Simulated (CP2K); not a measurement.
**Near-edge X-ray absorption of allylamine by TDDFT**

Wanted: line positions and strengths at the C K edge of allylamine.

Main program and level: CP2K 2026.2; linear-response TDDFT with core-valence separation, all-electron GAPW.

This is a report of a sequence of runs, with most program output left out.

## 1. Starting point

Bond lengths: C1–C2 1.340 Å, C2–C3 1.493 Å, C3–N4 1.454 Å, C1–H5 1.085 Å, C1–H6 1.086 Å, C2–H7 1.088 Å, C3–H8 1.095 Å, C3–H9 1.096 Å, N4–H10 1.019 Å, N4–H11 1.018 Å. Angles: C1–C2–C3 124.7°, C1–C2–H7 119.0°, C3–C2–H7 116.3°, C2–C1–H5 121.8°, C2–C1–H6 120.6°, H5–C1–H6 117.6°, C2–C3–N4 109.3°, C2–C3–H8 109.1°, C2–C3–H9 111.6°, N4–C3–H8 109.4°, N4–C3–H9 109.7°, H8–C3–H9 107.6°, C3–N4–H10 108.6°, C3–N4–H11 109.0°.

## 2. Relaxing the start structure

The start structure is a rough guess, built from the bonding pattern.

File run.inp:

```
&GLOBAL
  PROJECT mol
  RUN_TYPE GEO_OPT
  PRINT_LEVEL LOW
  PREFERRED_DIAG_LIBRARY SCALAPACK
&END GLOBAL
&MOTION
  &GEO_OPT
    OPTIMIZER BFGS
    MAX_ITER 60
    MAX_FORCE 6.0E-4
    MAX_DR 6.0E-3
    RMS_DR 3.0E-3
  &END GEO_OPT
&END MOTION
&FORCE_EVAL
  &DFT
    BASIS_SET_FILE_NAME BASIS_MOLOPT_UZH
    POTENTIAL_FILE_NAME POTENTIAL_UZH
    CHARGE 0
    &MGRID
      CUTOFF 320
      REL_CUTOFF 40
    &END MGRID
    &SCF
      EPS_SCF 1.0E-6
      MAX_SCF 60
    &END SCF
    &XC
      &XC_FUNCTIONAL PBE
      &END XC_FUNCTIONAL
    &END XC
  &END DFT
  &SUBSYS
    &CELL
      ABC 13 13 13
      PERIODIC XYZ
    &END CELL
    &TOPOLOGY
      &CENTER_COORDINATES
      &END CENTER_COORDINATES
    &END TOPOLOGY
    &COORD
      C     1.798600   -0.048100    0.182400
      C     0.623400    0.579800    0.042100
      C    -0.605900   -0.038100   -0.537600
      N    -1.681800    0.022900    0.438600
      H     1.935300   -1.081000   -0.121000
      H     2.652500    0.467500    0.611000
      H     0.538900    1.617500    0.359000
      H    -0.898000    0.517200   -1.434900
      H    -0.433500   -1.078900   -0.832900
      H    -1.419400   -0.538900    1.247500
      H    -2.510100   -0.420100    0.045900
    &END COORD
    &KIND C
      BASIS_SET TZV2P-MOLOPT-PBE-GTH-q4
      POTENTIAL GTH-PBE-q4
    &END KIND
    &KIND N
      BASIS_SET TZV2P-MOLOPT-PBE-GTH-q5
      POTENTIAL GTH-PBE-q5
    &END KIND
    &KIND H
      BASIS_SET TZV2P-MOLOPT-PBE-GTH-q1
      POTENTIAL GTH-PBE-q1
    &END KIND
  &END SUBSYS
&END FORCE_EVAL
```

Started as:

```sh
$ OMP_NUM_THREADS=2 cp2k.psmp -i run.inp -o run.out
```

Run time: 3.5 min. Hardware: 2 threads of Arm Neoverse V2, shared host; peak memory 1.2 GiB.

The optimisation converged. Bond lengths (Å): C1–C2 1.337, C2–C3 1.501, C3–N4 1.475, C–H 1.090 to 1.107, N–H 1.021.

## 3. C K edge, PBEh(45%), aug-cc-pVDZ

One atom of each bonding pattern is excited: C1 (bonded to C and 2 H), C2 (bonded to 2 C and H) and C3 (bonded to C, N and 2 H).

File run.inp:

```
&GLOBAL
  PROJECT mol
  RUN_TYPE ENERGY
  PRINT_LEVEL LOW
  PREFERRED_DIAG_LIBRARY SCALAPACK
&END GLOBAL
&FORCE_EVAL
  &DFT
    BASIS_SET_FILE_NAME EMSL_BASIS_SETS
    POTENTIAL_FILE_NAME POTENTIAL
    AUTO_BASIS RI_XAS MEDIUM
    CHARGE 0
    &MGRID
      CUTOFF 300
      REL_CUTOFF 50
      NGRIDS 5
    &END MGRID
    &QS
      METHOD GAPW
    &END QS
    &POISSON
      PERIODIC NONE
      PSOLVER WAVELET
    &END POISSON
    &SCF
      SCF_GUESS ATOMIC
      EPS_SCF 1.0E-07
      MAX_SCF 60
    &END SCF
    &XC
      &XC_FUNCTIONAL
        &HYB_GGA_XC_PBEH
          _BETA 0.45
        &END HYB_GGA_XC_PBEH
      &END XC_FUNCTIONAL
      &HF
        FRACTION 0.45
        &MEMORY
          MAX_MEMORY 3600
        &END MEMORY
      &END HF
    &END XC
    &XAS_TDP
      &DONOR_STATES
        DEFINE_EXCITED BY_INDEX
        ATOM_LIST 1 2 3
        STATE_TYPES 1s 1s 1s
        N_SEARCH 4
        LOCALIZE
      &END DONOR_STATES
      TAMM_DANCOFF T
      N_EXCITED 30
      GRID C 150 200
      &KERNEL
        RI_REGION 3
        &XC_FUNCTIONAL
          &HYB_GGA_XC_PBEH
            _BETA 0.45
          &END HYB_GGA_XC_PBEH
        &END XC_FUNCTIONAL
        &EXACT_EXCHANGE
          FRACTION 0.45
        &END EXACT_EXCHANGE
      &END KERNEL
    &END XAS_TDP
    &LOCALIZE
    &END LOCALIZE
  &END DFT
  &SUBSYS
    &CELL
      ABC 14 14 14
      PERIODIC NONE
    &END CELL
    &TOPOLOGY
      &CENTER_COORDINATES
      &END CENTER_COORDINATES
    &END TOPOLOGY
    &COORD
      C     1.823532   -0.021325    0.168867
      C     0.633843    0.576000    0.048100
      C    -0.593543   -0.075229   -0.520245
      N    -1.705245    0.012508    0.445089
      H     1.974989   -1.054181   -0.152647
      H     2.685424    0.499478    0.585961
      H     0.498900    1.605815    0.391275
      H    -0.907321    0.476811   -1.421843
      H    -0.345911   -1.104242   -0.844066
      H    -1.500274   -0.560081    1.266004
      H    -2.564394   -0.355552    0.033505
    &END COORD
    &KIND C
      BASIS_SET aug-cc-pVDZ
      POTENTIAL ALL
    &END KIND
    &KIND N
      BASIS_SET aug-cc-pVDZ
      POTENTIAL ALL
    &END KIND
    &KIND H
      BASIS_SET aug-cc-pVDZ
      POTENTIAL ALL
    &END KIND
  &END SUBSYS
&END FORCE_EVAL
```

It took 62 s on 2 threads; peak memory 1.9 GiB; 1.7 min of CPU time.

155 basis functions. The leading line of an atom is its first one with 35 % of the strongest within 2.5 eV of its lowest line over the strength cut. The first lines with a strength over 0.0015, states within 0.01 eV together:

```tsv
atom	energy (eV)	states	strength, one atom
C1 (bonded to C and 2 H)	281.02	1	0.0500
	283.94	1	0.0055
	284.38	1	0.0163
	285.05	1	0.0025
	285.55	1	0.0036
	286.00	1	0.0039
	286.09	1	0.0052
C2 (bonded to 2 C and H)	281.08	1	0.0546
	284.32	1	0.0090
	284.74	1	0.0031
	285.99	1	0.0018
	286.19	1	0.0025
	286.48	1	0.0026
	286.52	1	0.0021
C3 (bonded to C, N and 2 H)	284.13	1	0.0073
	284.69	1	0.0076
	285.16	1	0.0185
	285.50	1	0.0047
	286.42	1	0.0034
	286.45	1	0.0059
	286.75	1	0.0033
```

On this uncorrected scale the thresholds (GW2X ionisation energy less its shift, from the run below) lie at C1 285.8, C2 286.0 and C3 286.6 eV; lines above them are discretised continuum.

Broadened with Gaussians of full width 0.5 eV, alike atoms added (oscillator strength per eV; rows of zeros left out):

```tsv
E (eV)	sum	C1	C2	C3
280.50	0.007	0.005	0.002	0.000
280.75	0.073	0.043	0.031	0.000
281.00	0.188	0.093	0.095	0.000
281.25	0.127	0.052	0.075	0.000
281.50	0.022	0.007	0.015	0.000
281.75	0.001	0.000	0.001	0.000
283.50	0.001	0.001	0.000	0.000
283.75	0.011	0.007	0.000	0.003
284.00	0.033	0.016	0.005	0.011
284.25	0.059	0.029	0.016	0.013
284.50	0.055	0.027	0.015	0.013
284.75	0.038	0.010	0.009	0.019
285.00	0.044	0.007	0.006	0.031
285.25	0.045	0.006	0.003	0.036
285.50	0.029	0.009	0.001	0.019
285.75	0.023	0.013	0.004	0.006
286.00	0.030	0.019	0.008	0.003
286.25	0.041	0.017	0.011	0.012
286.50	0.053	0.020	0.013	0.021
286.75	0.061	0.026	0.017	0.018
287.00	0.058	0.021	0.023	0.015
287.25	0.056	0.010	0.016	0.031
287.50	0.081	0.004	0.014	0.064
287.75	0.083	0.004	0.010	0.069
288.00	0.065	0.006	0.010	0.049
288.25	0.055	0.005	0.015	0.035
288.50	0.038	0.002	0.009	0.027
288.75	0.027	0.001	0.006	0.020
289.00	0.022	0.004	0.008	0.010
289.25	0.023	0.007	0.011	0.005
289.50	0.032	0.006	0.016	0.011
289.75	0.035	0.003	0.013	0.018
290.00	0.031	0.003	0.007	0.021
290.25	0.034	0.007	0.007	0.020
290.50	0.022	0.007	0.004	0.012
290.75	0.011	0.003	0.001	0.006
291.00	0.014	0.003	0.004	0.007
291.25	0.022	0.003	0.012	0.007
```

## 4. GW2X correction, C K edge

Changed: GW2X switched on. The orbitals of the earlier run with this functional and basis are copied in, so most of the SCF is skipped.

run.inp: that of step 3 with these lines changed.

```diff
@@ -25,3 +25,3 @@
     &SCF
-      SCF_GUESS ATOMIC
+      SCF_GUESS RESTART
       EPS_SCF 1.0E-07
@@ -64,2 +64,4 @@
       &END KERNEL
+      &GW2X
+      &END GW2X
     &END XAS_TDP
```

Elapsed: 22 s, on 2 threads; peak memory 1.9 GiB; 37 s of CPU time.

The closing ENERGY line (-172.111 Ha) differs from the SCF total energy (-173.084 Ha); it is printed after the GW2X step and isn't used here.

Against PBEh(45%) in aug-cc-pVDZ, the leading lines move by +6.17 eV (C1, to 287.19), +6.00 eV (C2, to 287.08) and +6.24 eV (C3, to 290.37).

```tsv
atom	GW2X shift (eV)	core ionisation energy (eV)	leading line (eV)	term value (eV)
C1	6.17	291.93	287.19	4.74
C2	6.00	291.99	287.08	4.91
C3	6.23	292.83	290.37	2.46
```

## 5. Another functional, C K edge

Changed: functional from PBEh(45%) to PBE.

run.inp: that of step 3 with these lines changed.

```diff
@@ -31,12 +31,5 @@
       &XC_FUNCTIONAL
-        &HYB_GGA_XC_PBEH
-          _BETA 0.45
-        &END HYB_GGA_XC_PBEH
+        &PBE
+        &END PBE
       &END XC_FUNCTIONAL
-      &HF
-        FRACTION 0.45
-        &MEMORY
-          MAX_MEMORY 3600
-        &END MEMORY
-      &END HF
     &END XC
@@ -56,9 +49,5 @@
         &XC_FUNCTIONAL
-          &HYB_GGA_XC_PBEH
-            _BETA 0.45
-          &END HYB_GGA_XC_PBEH
+          &PBE
+          &END PBE
         &END XC_FUNCTIONAL
-        &EXACT_EXCHANGE
-          FRACTION 0.45
-        &END EXACT_EXCHANGE
       &END KERNEL
```

Elapsed: 48 s, on 2 threads; peak memory 1.4 GiB; 76 s of CPU time.

Against PBEh(45%) in aug-cc-pVDZ, the leading lines move by -12.75 eV (C1, to 268.27), -12.57 eV (C2, to 268.51) and -14.52 eV (C3, to 269.61); the strength of C1's goes from 0.0500 to 0.0168, so the two may not be the same state. The next line of C1 over the strength cut lies 0.29 eV higher, against 2.92.

## 6. Another basis, C K edge

Changed: basis from aug-cc-pVDZ to 6-31G*.

run.inp: that of step 3 with these lines changed.

```diff
@@ -91,3 +91,3 @@
     &KIND C
-      BASIS_SET aug-cc-pVDZ
+      BASIS_SET 6-31G*
       POTENTIAL ALL
@@ -95,3 +95,3 @@
     &KIND N
-      BASIS_SET aug-cc-pVDZ
+      BASIS_SET 6-31G*
       POTENTIAL ALL
@@ -99,3 +99,3 @@
     &KIND H
-      BASIS_SET aug-cc-pVDZ
+      BASIS_SET 6-31G*
       POTENTIAL ALL
```

Elapsed: 36 s, on 2 threads; peak memory 1.4 GiB; 53 s of CPU time.

Against PBEh(45%) in aug-cc-pVDZ, the leading lines move by -0.02 eV (C1, to 281.00) and +0.05 eV (C2, to 281.13). For C3 the rule picks another line of the list in the two runs, so no shift is given. The next line of C1 over the strength cut lies 4.63 eV higher, against 2.92.

```tsv
atom	energy (eV)	states	strength, one atom
C1 (bonded to C and 2 H)	281.00	1	0.0499
	285.63	2	0.0567
	288.45	1	0.0044
	289.65	1	0.0040
C2 (bonded to 2 C and H)	281.13	1	0.0536
	285.82	1	0.0303
	286.93	1	0.0027
	287.37	1	0.0093
C3 (bonded to C, N and 2 H)	284.41	1	0.0054
	286.00	1	0.0318
	286.41	1	0.0433
	287.12	1	0.0295
```

## 7. Full TDDFT, C K edge

Changed: the Tamm–Dancoff approximation dropped. The orbitals of the earlier run with this functional and basis are copied in, so most of the SCF is skipped.

run.inp: that of step 3 with these lines changed.

```diff
@@ -25,3 +25,3 @@
     &SCF
-      SCF_GUESS ATOMIC
+      SCF_GUESS RESTART
       EPS_SCF 1.0E-07
@@ -50,3 +50,3 @@
       &END DONOR_STATES
-      TAMM_DANCOFF T
+      TAMM_DANCOFF F
       N_EXCITED 30
```

Elapsed: 20 s, on 2 threads; peak memory 1.8 GiB.

Against PBEh(45%) in aug-cc-pVDZ, the leading lines stay where they were.

## 8. A changed run, C K edge

In this try the input is made faulty on purpose, to show what that does.

run.inp: that of step 3 with these lines changed.

```diff
@@ -70,3 +70,3 @@
     &CELL
-      ABC 14 14 14
+      ABC 8 8 8
       PERIODIC NONE
```

It took 32 s on 2 threads; peak memory 1.1 GiB.

The input has a fault: the box is far too small for the diffuse states. Against PBEh(45%) in aug-cc-pVDZ, the leading lines stay where they were. For C3 the rule picks another line of the list in the two runs, so no shift is given. The next line of C1 over the strength cut lies 1.39 eV higher, against 2.92.

```tsv
atom	energy (eV)	states	strength, one atom
C1 (bonded to C and 2 H)	281.02	1	0.0497
	282.41	1	0.0015
	284.19	1	0.0098
	284.45	1	0.0060
C2 (bonded to 2 C and H)	281.08	1	0.0545
	284.32	1	0.0093
	285.46	1	0.0017
	285.85	1	0.0016
C3 (bonded to C, N and 2 H)	284.29	1	0.0049
	284.69	1	0.0087
	285.10	1	0.0169
	285.51	1	0.0027
```

## 9. The C K edge level by level

```tsv
level	exact exchange (%)	C1 (eV)	C2 (eV)	C3 (eV)
PBE	0	268.27	268.51	269.61
PBEh(45%)	45	281.02	281.08	284.13
PBEh(45%) + GW2X	45	287.19	287.08	290.37
```

Leading lines.

## 10. What came out

| Quantity | Value |
| --- | --- |
| C 1s ionisation energy, PBEh(45%) + GW2X | C1 291.93, C2 291.99 and C3 292.83 eV |
| C K edge, leading lines, PBEh(45%) + GW2X | C1 287.19 eV, C2 287.08 eV and C3 290.37 eV |

**Reading.** At the C K edge the leading line of C1 moves from 268.3 eV (PBE) to 281.0 eV (PBEh(45%)); with GW2X it lies at 287.2 eV (PBEh(45%)). At PBEh(45%) + GW2X the leading lines run from C2 (bonded to 2 C and H) to C3 (bonded to C, N and 2 H) over 3.29 eV. Lines are vertical, at one geometry, with no vibrational structure. GW2X ionisation energies and lines can be off by 1 to 2 eV either way, and a good line position may hide errors that cancel. These values hold no scalar relativity, about 0.1 eV for C 1s. Rydberg lines, and the discretised continuum above threshold, depend on the basis and the box.

[Logs are printed without paths, hosts, clocks, repeated set-up lines and the standing remarks that a program may print on its own settings, such as how far it seeks lower states.]

[Hosts, paths, dates, database ids (printed as entryN), source tags and the programs' standing remarks are cut or masked in the printed files.]
